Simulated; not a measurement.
# Simulated STM of 1T-SiSSe, 3 layers, AA, part 2 of 3

Wanted: filled- and empty-state images of 1T-SiSSe, 3 layers, AA.

Plane-wave DFT, PBE-D4, built-in PAW (the session's first sound run).

So far. Step 2 (Relaxing the slab): The lattice constant a goes from 3.405 to 3.372 Å.

**3. Images and spectra**

This step: plane-wave DFT, PBE-D4, built-in PAW; Tersoff-Hamann images.

In the Tersoff-Hamann model the current follows the density of the states between the Fermi level and the bias, at the tip's place. That density is a faint tail, so the mesh is dense, empty bands are added and converged tightly, and narrow windows give the spectrum.

The cell differs from the one that the last finished run ended in (c 54.771 → 31.547 Å).

Input file input.yaml:

```yaml
crystal:
  lattice:
    - [3.3718474823, 0.0, 0.0]
    - [-1.6859237412, 2.9201055774, 0.0]
    - [0.0, 0.0, 31.5467831173]
  atoms:
    - { symbol: Se, position: [0.6666666667, 0.3333333333, 0.2694411018] }
    - { symbol: Si, position: [0.0, 0.0, 0.3155800501] }
    - { symbol: S, position: [0.3333333333, 0.6666666667, 0.3568275256] }
    - { symbol: Se, position: [0.6666666667, 0.3333333333, 0.4562688031] }
    - { symbol: Si, position: [0.0, 0.0, 0.5023631678] }
    - { symbol: S, position: [0.3333333333, 0.6666666667, 0.5436465219] }
    - { symbol: Se, position: [0.6666666667, 0.3333333333, 0.6430877712] }
    - { symbol: Si, position: [0.0, 0.0, 0.6892389993] }
    - { symbol: S, position: [0.3333333333, 0.6666666667, 0.7305588982] }
kpoints:
  mp_grid: { grid: [24, 24, 1] }
hamiltonian:
  xc: pbe
  dispersion: d4
scf:
  occupations: { method: fermi_dirac, width: 0.05 }
  convergence: { dr2_threshold: 1.0e-09 }
  n_extra_bands: 16
efield:
  axis: 3
  dipole_correction: true
  ramp_position: 0.97
  ramp_width: 0.06
output:
  band_densities:
    - { e_range: [-1.0, 0] }
    - { e_range: [-1.5, 0] }
    - { e_range: [-2.5, 0] }
    - { e_range: [0, 1.0] }
    - { e_range: [0, 1.5] }
    - { e_range: [0, 2.5] }
    - { e_range: [-3.0, -2.8] }
    - { e_range: [-2.8, -2.6] }
    - { e_range: [-2.6, -2.4] }
    - { e_range: [-2.4, -2.2] }
    - { e_range: [-2.2, -2.0] }
    - { e_range: [-2.0, -1.8] }
    - { e_range: [-1.8, -1.6] }
    - { e_range: [-1.6, -1.4] }
    - { e_range: [-1.4, -1.2] }
    - { e_range: [-1.2, -1.0] }
    - { e_range: [-1.0, -0.8] }
    - { e_range: [-0.8, -0.6] }
    - { e_range: [-0.6, -0.4] }
    - { e_range: [-0.4, -0.2] }
    - { e_range: [-0.2, 0.0] }
    - { e_range: [0.0, 0.2] }
    - { e_range: [0.2, 0.4] }
    - { e_range: [0.4, 0.6] }
    - { e_range: [0.6, 0.8] }
    - { e_range: [0.8, 1.0] }
    - { e_range: [1.0, 1.2] }
    - { e_range: [1.2, 1.4] }
    - { e_range: [1.4, 1.6] }
    - { e_range: [1.6, 1.8] }
    - { e_range: [1.8, 2.0] }
    - { e_range: [2.0, 2.2] }
    - { e_range: [2.2, 2.4] }
    - { e_range: [2.4, 2.6] }
    - { e_range: [2.6, 2.8] }
    - { e_range: [2.8, 3.0] }
  band_residual_tolerance: 0.0001
  dos: { projected: true, e_range: [-5, 4] }
  write_potential: true
  write_density: true
  volumetric_format: npy
```

The run is started by

```sh
$ dft run input.yaml --threads 2 --pin off --max-ram 3072MiB --backend cpu --events-out ev --progress --plain --runs-dir out
```

Numbers of over 12 decimals in the logs are rounded to 6 here.

Log:

```text
[...]
Crystal: 9 atoms, lattice volume = 310.614 Å³
Basis set: ecut = 420 eV, 6141 PW (Γ)
Bands: 55, of which v1, the nominal top of the filled ones, is band 39 counted from 1 (38 counted from 0)
Symmetry: 6 space group operations
[...]
k-points: 61 of 576 (time reversal used)
[...]
SCF iter   1: F=—  HF=-21027.688009 eV  |F-HF|=—  |Δ(HF+E_count)|=         —  Δρ=2.05e-3  dr2=6.11e-2  ethr=1.77e-3  p=-0.056 e·Å  D=-3.28e-2 V/Å  ΔV_dip=1.04 eV  dr2_dipole=1.73e-2  V_vac-E_F(+/−)=5.79/4.76 eV  ⟨swp⟩=9.3  Hψ=17845  notcnv=0  defer=199
efield: sawtooth ramp at fractional position 0.9700 (set: `efield.ramp_position`, or a place that a band, a saddle search or an elastic batch's reference lends), width 0.0600; the density the first Hamiltonian is built on has a dipole p = -0.056 e·Å; the dipole correction subtracts the counter field D = -3.28e-2 V/Å, which shifts the + side's vacuum level by +1.04 eV against the − side's; the planar-averaged density in the ramp window peaks in size at 2.5e-5 e/Å³
[...]
SCF iter   2: F=—  HF=-21027.795561 eV  |F-HF|=—  |Δ(HF+E_count)|=   1.08e-1  Δρ=5.66e-3  dr2=7.91e-1  ethr=7.83e-5  p=0.020 e·Å  D=1.18e-2 V/Å  ΔV_dip=-0.37 eV  dr2_dipole=2.13e-1  V_vac-E_F(+/−)=5.60/5.98 eV  ⟨swp⟩=4.4  Hψ=7406  notcnv=0  defer=536
[...]
SCF iter  12: F=-21027.678938 eV  HF=-21027.678938 eV  |F-HF|=2.91e-10  |Δ(HF+E_count)|=   2.43e-9  Δρ=3.38e-7  dr2=8.68e-10  ethr=1.28e-12  p=-0.040 e·Å  D=-2.35e-2 V/Å  ΔV_dip=0.74 eV  dr2_dipole=9.91e-11  V_vac-E_F(+/−)=5.74/5.00 eV  ⟨swp⟩=16.8  Hψ=18250  notcnv=0
SCF 1 converged in 12 iterations: F = -21027.678938 eV  dr2 = 8.68e-10
[...]
WARN: The output density's exchange-correlation potential varies sharply where the density is thin. Do not read a vacuum level from v_tot or v_xc, or from such a field of the output density. On a cell that repeats whose density bears no net charge and no dipole along the vacuum's axis use v_es (v_loc + v_h of the components); under efield.dipole_correction with no amplitude use v_es + v_field, which holds any externa [...]
SCF converged after 12 iterations
Free energy (F): -21027.678938 eV
[...]
Internal energy: -21027.677632 eV  (E = F + TS)
E sigma→0 (E₀):  -21027.678285 eV
Entropy (-TS):   -0.001306 eV (-0.145 meV/atom)
Fermi energy:    2.174259 eV
Dipole field:    D = -0.023506 V/Å  (p = -0.040350 e·Å, saw-weighted, corrected)
Work function:   Φ+ = 5.7401 eV   Φ− = 4.9985 eV
Levels:          The Fermi level and band energies are counted from a zero that moves with the ramp; work functions are not
[...]
--- Band table (eV; the first three rows and the last of 61) ---
  k-point 0: bands = [... 35 lower, 1.7589, 1.7589, 1.9736, 1.9736, 4.3280, 4.6906, 4.9754, 5.5723, ... 12 higher]
  k-point 1: bands = [... 35 lower, 1.5967, 1.7729, 1.8123, 1.9886, 4.4826, 4.8217, 5.0863, 5.7288, ... 12 higher]
  k-point 2: bands = [... 35 lower, 1.4177, 1.6057, 1.7907, 2.0086, 4.7790, 5.0431, 5.2658, 5.8619, ... 12 higher]
  k-point 60: bands = [... 35 lower, 0.2034, 0.4199, 0.6282, 0.8121, 3.5979, 4.0468, 4.5293, 6.8837, ... 12 higher]
--- Band densities, each state counted as filled ---
  window                                       electrons  max residual (eV)  cut levels
  e_range: [-1, 0]                              2.302083             4.0e-6           0
  e_range: [-1.5, 0]                            6.423611             4.1e-6           0
  e_range: [-2.5, 0]                           13.215278             4.2e-6           0
  e_range: [0, 1]                               0.947917             1.9e-5           0
  e_range: [0, 1.5]                             1.934028             2.7e-5           0
  e_range: [0, 2.5]                             4.868056             3.2e-5           0
  e_range: [-3, -2.8]                           0.708333             2.6e-6           0
  e_range: [-2.8, -2.6]                         0.774306             2.6e-6           0
  e_range: [-2.6, -2.4]                         0.958333             4.0e-6           0
  e_range: [-2.4, -2.2]                         0.986111             3.8e-6           0
  e_range: [-2.2, -2]                           1.475694             4.2e-6           0
  e_range: [-2, -1.8]                           1.465278             3.9e-6           0
  e_range: [-1.8, -1.6]                         1.607639             4.1e-6           0
  e_range: [-1.6, -1.4]                         1.722222             4.1e-6           0
  e_range: [-1.4, -1.2]                         1.475694             4.1e-6           0
  e_range: [-1.2, -1]                           1.680556             4.1e-6           0
  e_range: [-1, -0.8]                           0.885417             4.0e-6           0
  e_range: [-0.8, -0.6]                         0.625000             3.8e-6           0
  e_range: [-0.6, -0.4]                         0.472222             3.9e-6           0
  e_range: [-0.4, -0.2]                         0.256944             3.4e-6           0
  e_range: [-0.2, 0]                            0.062500             3.3e-6           0
  e_range: [0, 0.2]                             0.031250             1.1e-5           0
  e_range: [0.2, 0.4]                           0.135417             1.5e-5           0
  e_range: [0.4, 0.6]                           0.218750             1.3e-5           0
  e_range: [0.6, 0.8]                           0.312500             1.4e-5           0
  e_range: [0.8, 1]                             0.250000             1.9e-5           0
  e_range: [1, 1.2]                             0.312500             1.9e-5           0
  e_range: [1.2, 1.4]                           0.312500             1.6e-5           0
  e_range: [1.4, 1.6]                           0.673611             2.7e-5           0
  e_range: [1.6, 1.8]                           0.541667             1.7e-5           0
  e_range: [1.8, 2]                             0.652778             1.5e-5           0
  e_range: [2, 2.2]                             0.503472             3.2e-5           0
  e_range: [2.2, 2.4]                           0.715278             2.4e-5           0
  e_range: [2.4, 2.6]                           0.503472             1.8e-5           0
  e_range: [2.6, 2.8]                           0.437500             2.2e-5           0
  e_range: [2.8, 3]                             0.232639             1.8e-5           0
```

Wall time 99 s (2 threads of Arm Neoverse V2, shared host); peak memory 1.3 GiB.

Numbers from this step:

- energy at zero smearing: -21027.6783 eV
- dipole along the normal: -0.04035 e·Å
- decay constant at -1 V: 1.395 Å⁻¹
- decay constant at -1.5 V: 1.435 Å⁻¹
- decay constant at -2.5 V: 1.461 Å⁻¹
- decay constant at +1 V: 1.496 Å⁻¹
- decay constant at +1.5 V: 1.458 Å⁻¹
- decay constant at +2.5 V: 1.373 Å⁻¹
- step between the vacuum levels: 0.7415 eV

Tip height over the top atom over a1 and a2. Constant current at the density 2.868e-06 e/Å^3, sample bias +1.5 V.

Ten even steps from '_' (3.16 Å) to '@' (3.70 Å):
```
========++++++++++++++++++++++++++++++++========
================================================
====================----========================
++++======--------::::::--------======++++++++++
++++====----::::::....::::::----====++++++++++++
++++====--::::....__....::::--====++++**********
**++====--::..________..::--====++**************
**++====--::..______..::--====++****##########**
**++====::..________..::====++**################
**++==--::....__....::--==++**####%%%%%%%%%%####
**++==--::::....::::--==++**##%%%%%%%%%%%%%%%%##
**++====--::::::--====++**##%%%%@@@@@@@@@@%%%%##
**++====--::::--====++**##%%%%@@@@@@@@@@@@%%%%##
**++====------====++**##%%%%@@@@@@@@@@@@@@%%%%##
**++====----====++**##%%%%@@@@@@@@@@@@@@@@%%%%##
**++==========++**####%%@@@@@@@@@@@@@@@@@@%%####
**++========++****##%%%%@@@@@@@@@@@@@@@@%%%%##**
++++======++++**####%%%%@@@@@@@@@@@@@@%%%%####**
++++====++++****####%%%%@@@@@@@@@@@@%%%%####****
++======++++****####%%%%@@@@@@@@@@%%%%####****++
========++++****####%%%%%%%%%%%%%%%%####****++++
========++++****######%%%%%%%%%%######****++++==
========++++******################******++++====
========++++++**********************++++++======
```
Columns: a1 from 0 to 0.958; rows upwards: a2 from 0 to 0.958.

Tip height over the top atom over a1 and a2. Constant current at the density 1.146e-06 e/Å^3, sample bias +1 V.

Ten even steps from '0' (3.11 Å) to '9' (3.71 Å):
```
444555555666666555555444
444555555555555555554444
555444444444444444455555
555444333333333444555555
555443322112233445555555
655433211011233455666666
655432100001234556667766
655432100012345567777777
665431000013456677788777
665431101134566778888877
665432112345667888888887
765432223456778899999887
665433334566788999999887
665433345667889999999887
655444455678899999999887
655444556778999999999877
655445567788999999998877
655455667788999999988776
555555667888999999888766
554555677888999998887765
544555677788888888777655
444555667778888877766555
444555667777777777665554
444555666666766666655544
```
Columns: a1 from 0 to 0.958; rows upwards: a2 from 0 to 0.958.

Tip height over the top atom over a1 and a2. Constant current at the density 2.141e-05 e/Å^3, sample bias -1.5 V.

Ten even steps from '_' (3.36 Å) to '@' (3.64 Å):
```
::::::----==++++****************++++==----::::::
::::----==++++****##########****++++==----::::::
::----==++****####%%%%%%%%####****++==----::::::
----==++**####%%%%%%%%%%%%%%####**++==----::::::
--==++**####%%%%@@@@@@@@%%%%####**++==----::::--
==++++**##%%%%@@@@@@@@@@%%%%##**++++==--::::::--
==++**##%%%%@@@@@@@@@@@@%%%%##**++==----::::----
++****##%%@@@@@@@@@@@@@@%%##****++==--::::::--==
++**##%%%%@@@@@@@@@@@@%%%%##**++==--::::::::--==
++**##%%%%@@@@@@@@@@%%%%##**++==--::::::::::--==
++**##%%%%@@@@@@@@%%%%##**++==--::::....::::--==
++**##%%%%%%%%%%%%%%##**++==--::..........::--==
++**####%%%%%%%%####**++==--::....____....::--==
++****##########****++==--::....______....::--==
++******####******++==--::....________....::--==
++++++******++++++==--::....__________....::--==
==++++++++++++====--::::..____________..::::--==
==============----::::....__________....::::----
----------------::::::................::::::----
------------::::::::::::..........::::::::::::--
::::::::::::::::::::::::::::::::::::::::::::::::
::::::::::::::--------------------------::::::::
::::::::::------====================------::::::
::::::::----====++++++++++++++++++====----::::::
```
Columns: a1 from 0 to 0.958; rows upwards: a2 from 0 to 0.958.

Tip height over the top atom over a1 and a2. Constant current at the density 3.708e-05 e/Å^3, sample bias -2.5 V.

Values in Å, 12 rows by 16 columns, each cell a mean:
```
3.42 3.43 3.46 3.48 3.51 3.53 3.55 3.56 3.56 3.55 3.53 3.50 3.47 3.45 3.42 3.41
3.44 3.47 3.50 3.53 3.56 3.58 3.59 3.60 3.59 3.57 3.54 3.51 3.48 3.45 3.43 3.42
3.47 3.50 3.54 3.57 3.60 3.61 3.62 3.62 3.60 3.58 3.54 3.51 3.47 3.44 3.43 3.44
3.50 3.54 3.58 3.60 3.62 3.63 3.63 3.62 3.59 3.56 3.52 3.49 3.45 3.44 3.44 3.46
3.52 3.56 3.59 3.61 3.63 3.63 3.62 3.60 3.57 3.54 3.49 3.46 3.43 3.43 3.45 3.48
3.53 3.56 3.59 3.60 3.61 3.60 3.59 3.56 3.53 3.49 3.45 3.42 3.41 3.42 3.45 3.49
3.53 3.55 3.57 3.58 3.58 3.57 3.54 3.52 3.48 3.44 3.41 3.39 3.40 3.42 3.46 3.49
3.51 3.53 3.54 3.54 3.53 3.52 3.49 3.46 3.43 3.40 3.38 3.38 3.40 3.42 3.45 3.48
3.48 3.49 3.49 3.49 3.48 3.47 3.44 3.43 3.40 3.39 3.39 3.39 3.41 3.42 3.45 3.46
3.45 3.45 3.45 3.45 3.44 3.44 3.43 3.42 3.42 3.41 3.42 3.42 3.42 3.43 3.44 3.44
3.42 3.42 3.42 3.43 3.44 3.44 3.45 3.46 3.46 3.46 3.46 3.45 3.44 3.44 3.43 3.43
3.41 3.41 3.43 3.44 3.47 3.48 3.50 3.51 3.51 3.51 3.50 3.48 3.46 3.44 3.43 3.41
```
Columns: a1 from 0 to 0.958; rows upwards: a2 from 0 to 0.958.

Density over a1 and a2. Constant height 3.5 Å over the top atom, sample bias +1 V.

Values in units of 1e-6 e/Å³, 12 rows by 16 columns, each cell a mean:
```
0.9 0.9 0.9 0.9 0.9 1.0 1.0 1.0 1.0 1.0 1.0 0.9 0.9 0.9 0.9 0.9
0.9 0.9 0.9 0.8 0.8 0.7 0.7 0.7 0.7 0.7 0.8 0.8 0.9 0.9 0.9 0.9
1.0 0.9 0.8 0.7 0.6 0.5 0.5 0.5 0.6 0.7 0.8 0.9 1.0 1.1 1.1 1.1
1.1 0.9 0.7 0.6 0.5 0.4 0.4 0.5 0.7 0.8 1.0 1.2 1.3 1.3 1.3 1.2
1.2 1.0 0.7 0.6 0.4 0.4 0.5 0.7 0.9 1.1 1.3 1.5 1.6 1.6 1.5 1.4
1.2 1.0 0.7 0.6 0.5 0.6 0.7 0.9 1.2 1.4 1.7 1.8 1.8 1.8 1.7 1.5
1.2 1.0 0.8 0.7 0.7 0.8 1.0 1.3 1.6 1.8 2.0 2.0 2.0 1.9 1.7 1.5
1.1 0.9 0.8 0.8 0.9 1.1 1.3 1.6 1.8 2.0 2.1 2.1 2.0 1.9 1.6 1.4
1.0 0.9 0.9 0.9 1.1 1.2 1.5 1.7 1.9 2.1 2.1 2.1 1.9 1.7 1.5 1.3
1.0 0.9 0.9 1.0 1.2 1.3 1.6 1.7 1.9 1.9 1.9 1.8 1.7 1.5 1.3 1.1
0.9 0.9 0.9 1.0 1.2 1.3 1.5 1.6 1.7 1.7 1.6 1.5 1.4 1.2 1.1 1.0
0.8 0.9 0.9 1.0 1.1 1.2 1.3 1.3 1.3 1.3 1.3 1.2 1.1 1.0 0.9 0.9
```
Columns: a1 from 0 to 0.958; rows upwards: a2 from 0 to 0.958.

Local density of states 4 A over the top atom against energy, zero at the Fermi level of the run, which the smearing sets inside the gap; values in e/(Å³ eV):

```csv
energy (eV),mean over the cell,over S (atom 9),over Si (atom 8),over Se (atom 7)
-2.90,5.9e-7,6.9e-7,4.9e-7,5.9e-7
-2.50,1.2e-6,1.4e-6,1.1e-6,1.2e-6
-2.10,2.2e-6,2.9e-6,1.7e-6,2.0e-6
-1.70,5.6e-6,8.1e-6,4.5e-6,4.4e-6
-1.30,4.4e-6,6.9e-6,3.4e-6,2.8e-6
-0.90,3.4e-6,4.8e-6,2.9e-6,2.5e-6
-0.50,7.6e-7,7.8e-7,7.5e-7,7.3e-7
-0.10,2.3e-10,1.6e-17,1.7e-17,1.9e-17
0.10,8.9e-10,1.3e-9,4.5e-11,1.3e-9
0.50,2.0e-7,6.8e-8,1.6e-7,3.7e-7
0.90,4.4e-7,1.6e-7,3.8e-7,7.8e-7
1.30,4.5e-7,1.8e-7,4.1e-7,7.5e-7
1.70,1.0e-6,5.4e-7,9.7e-7,1.6e-6
2.10,1.6e-6,6.8e-7,2.3e-6,1.9e-6
2.50,1.9e-6,1.2e-6,2.4e-6,2.0e-6
2.90,1.1e-5,1.1e-5,1.1e-5,1.1e-5
```

States from -1.5 to 0 eV. Planar mean of the window's density against height over the top atom:

```
height over the top atom (Å)  planar mean of the window's density (e/Å³)
                        1.50                                     0.00628
                        1.75                                     0.00312
                        2.00                                     0.00154
                        2.25                                      7.6e-4
                        2.50                                      3.7e-4
                        2.75                                      1.8e-4
                        3.00                                      9.0e-5
                        3.25                                      4.4e-5
                        3.50                                      2.1e-5
                        3.75                                      1.0e-5
                        4.00                                      5.1e-6
                        4.25                                      2.5e-6
                        4.50                                      1.2e-6
                        4.75                                      5.9e-7
                        5.00                                      2.9e-7
                        5.25                                      1.4e-7
                        5.50                                      7.0e-8
                        5.75                                      3.4e-8
                        6.00                                      1.7e-8
                        6.25                                      8.4e-9
                        6.50                                      4.1e-9
                        6.75                                      2.0e-9
                        7.00                                      1.0e-9
```

Projected DOS per atom over height of the atomic layer and energy from the Fermi level. Layers: Se Si S Se Si S Se Si S from below.

Ten even steps from '0' (0.00 states/eV) to '9' (1.77 states/eV), each cell a mean:
```
020000000
000000000
000010011
011121121
121121121
121121111
111010010
010010010
010000000
000000000
000100300
301402502
402806907
806705707
807606515
505304203
303213112
112213325
224325324
335324223
223223223
223223112
```
Columns: height of the atomic layer (Å) from 8.5 to 23.0 (not evenly spaced); rows upwards: energy from the Fermi level (eV) from -4.97 to 3.92.

Band density in the ca plane at fractional y = 0.000, with atoms of Si within 0.2 Å of it.

Values in units of 1e-2 Å⁻³, 5 rows by 16 columns, each cell a mean:
```
0.0 0.0 0.0 0.0 0.0 0.0 0.1 0.6 0.7 0.2 0.1 0.0 0.3 1.0 1.0 0.4
0.0 0.0 0.0 0.0 0.0 0.0 0.5 2.3 1.1 0.4 0.4 0.1 1.1 3.5 1.4 0.8
0.0 0.0 0.0 0.0 0.0 0.0 0.7 3.1 0.9 0.4 0.6 0.1 1.6 4.5 1.1 0.9
0.0 0.0 0.0 0.0 0.0 0.0 0.4 1.8 1.2 0.4 0.3 0.1 0.8 2.8 1.5 0.7
0.0 0.0 0.0 0.0 0.0 0.0 0.1 0.3 0.5 0.2 0.1 0.0 0.1 0.5 0.6 0.3
```
Columns run along c (16.0 Å, from fractional 0.04 to 0.55 of the cell), rows up along a (3.4 Å). Atoms in or near the plane, at fractional coordinates: Si at (0.32, 0.00), Si at (0.50, 0.00).

Band density in the ca plane at fractional y = 0.000, with atoms of Si within 0.2 Å of it.

Values in units of 1e-2 Å⁻³, 5 rows by 16 columns, each cell a mean:
```
0.0 0.0 0.0 0.0 0.0 0.1 0.5 1.8 1.9 0.8 0.5 0.2 0.8 2.5 2.3 1.3
0.0 0.0 0.0 0.0 0.0 0.1 1.8 6.1 2.8 1.6 1.9 0.6 3.1 7.5 3.1 2.6
0.0 0.0 0.0 0.0 0.0 0.2 2.5 7.9 2.4 1.8 2.8 0.8 4.5 9.7 2.7 3.1
0.0 0.0 0.0 0.0 0.0 0.1 1.3 4.8 2.9 1.4 1.4 0.4 2.3 6.0 3.2 2.2
0.0 0.0 0.0 0.0 0.0 0.1 0.3 1.0 1.2 0.6 0.3 0.2 0.5 1.5 1.6 1.0
```
Columns run along c (16.0 Å, from fractional 0.04 to 0.55 of the cell), rows up along a (3.4 Å). Atoms in or near the plane, at fractional coordinates: Si at (0.32, 0.00), Si at (0.50, 0.00).

[end of part 2 of 3]

[Logs are printed without paths, hosts, clocks, repeated set-up lines and the standing remarks that a program may print on its own settings, such as how far it seeks lower states.]

[Hosts, paths, dates, database ids (printed as entryN), source tags and the programs' standing remarks are cut or masked in the printed files.]
